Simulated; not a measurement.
Records of electronic-structure calculations.

```
! title: The Sb2Se3 quintuple layer monolayer under a gate
! method: plane-wave DFT, PBE-D3(BJ), built-in PAW (and 1 further level or step)
! program: unnamed code
! settings of one run: cutoff 420 eV, 42×42×1 k-mesh, Fermi-Dirac occupations, smearing width 0.02585 eV, 1 layers, stack Sb2Se3 quintuple layer monolayer, gates one, above, added electrons 0, PAW set soft 2, distance from the layer to a gate 6.5 Å
! cost: 12 runs, 66 min in all on 4 threads of Arm Neoverse N1, shared host (the runs of this entry)
! notes: The program’s warnings: xc potential rough in thin density. Spin-orbit coupling is left out, which matters for the bands of elements this heavy.
! gap with uncharged gates: 0.595 eV
! gate voltage at 10×10¹³ holes per cm²: -10.37 V
! Fermi level shift at 10×10¹³ holes per cm²: -0.38 eV
! gate voltage at 10×10¹³ electrons per cm²: +10.13 V
! Fermi level shift at 10×10¹³ electrons per cm²: +0.85 eV
! total capacitance near 8×10¹³ holes per cm²: 1.58 µF/cm²
! mean quantum capacitance near 8×10¹³ electrons per cm²: 99 µF/cm²
CELL_PARAMETERS angstrom
4.00739 0.00000 0.00000
-2.00370 3.47050 0.00000
0.00000 0.00000 44.09196
ATOMIC_POSITIONS crystal
Se 0.33333 0.66667 0.42185
Sb 0.66667 0.33333 0.45733
Se 0.00000 0.00000 0.50000
Sb 0.33333 0.66667 0.54267
Se 0.66667 0.33333 0.57815
```

[Logs are printed without paths, hosts, clocks, repeated set-up lines and the standing remarks that a program may print on its own settings, such as how far it seeks lower states.]

[Hosts, paths, dates, database ids (printed as entryN), source tags and the programs' standing remarks are cut or masked in the printed files.]

[Maps of the electrostatic potential energy from the program leave out the sawtooth potential of an applied field or a dipole correction, so their vacuum need not be flat; planar profiles and work functions include it.]
